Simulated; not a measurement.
# SnTeS monolayer, Janus: optical mode 3 E against strain, fitted and tested on a withheld row

System: SnTeS monolayer, Janus, 1 Sn, 1 S and 1 Te in the cell. From the study “SnTeS monolayer, Janus under biaxial strain in the plane of the sheet”.

Method: DFT PBE, scalar-relativistic, plane waves, PAW; PAW set soft_1. Settings shared by all rows: cutoff 420 eV. These are harmonic frequencies at zero temperature: anharmonic shifts, linewidths and thermal expansion are left out. Spin-orbit coupling is left out, which can matter for the heavy elements here. The starting cell was built on a prototype and not taken from a measurement. Only the zone centre was solved, so an instability at another wavevector cannot show here.

Optical modes are counted from below at rest and tracked from member to member by their patterns, and modes that stay within 0.3 cm⁻¹ of each other stand once; labels, where given, are those at rest; the cell is clamped and the atoms are relaxed; all runs use 12×12×1 k points and Methfessel-Paxton smearing of 0.2 eV.

The table, with one value held back:

```tsv
strain (%)	optical mode 3 E (cm⁻¹)
-3	?
-2	172.52
-1	165.99
0	158.83
1	151.06
2	143.02
3	135.39
4	128.94
5	124.03
```

Q: Choose a law, fit it, and give the withheld optical mode 3 E (strain = -3 %).

**Law.** A mode that keeps its pattern shifts smoothly with strain, linearly at first; a cubic holds the slope and its change. In symbols, ω = c0 + c1 x + c2 x² + c3 x³, x in %, with optical mode 3 E in cm⁻¹.

**Fit.** Least squares on 8 rows gives c0 = 158.827, c1 = -7.7102, c2 = -0.28111 and c3 = 0.085909.

```tsv
strain (%)	computed	fit	computed − fit
-2	172.52	172.436	0.084
-1	165.99	166.170	-0.180
0	158.83	158.827	0.003
1	151.06	150.922	0.138
2	143.02	142.969	0.051
3	135.39	135.486	-0.096
4	128.94	128.987	-0.047
5	124.03	123.987	0.043
```

At zero strain the mode shifts by -7.71 cm⁻¹, or -4.85 %, for each percent of strain.

**Prediction.** At strain = -3 % the law predicts 177.108 cm⁻¹. The computed value is 178.45 cm⁻¹, 1.342 above the prediction (0.8 % of it). The row lies beyond the fitted rows, so this is an extrapolation. The miss is 14 times the rms residual of the fit, 0.097.

So the prediction fails: the law follows the fitted rows but not this one.

Wall times in the study that this comes from, which may hold more runs than are used here (PBE, SnTeS, 3 atoms, cutoff 420 eV), all on 8 threads of Arm Neoverse N1, shared host:

| run | k-mesh | runs | wall time |
| --- | --- | --- | --- |
| cell relaxation | 6×6×1 | 1 | 14 s |
| cell relaxation | 12×12×1 | 2 | 24 to 27 s each |
| DFPT phonons | 12×12×1 | 9 | 77 to 96 s each |
| relaxation of atoms | 12×12×1 | 8 | 19 to 23 s each |

[Logs are printed without paths, hosts, clocks, repeated set-up lines and the standing remarks that a program may print on its own settings, such as how far it seeks lower states.]

[Hosts, paths, dates, database ids (printed as entryN), source tags and the programs' standing remarks are cut or masked in the printed files.]
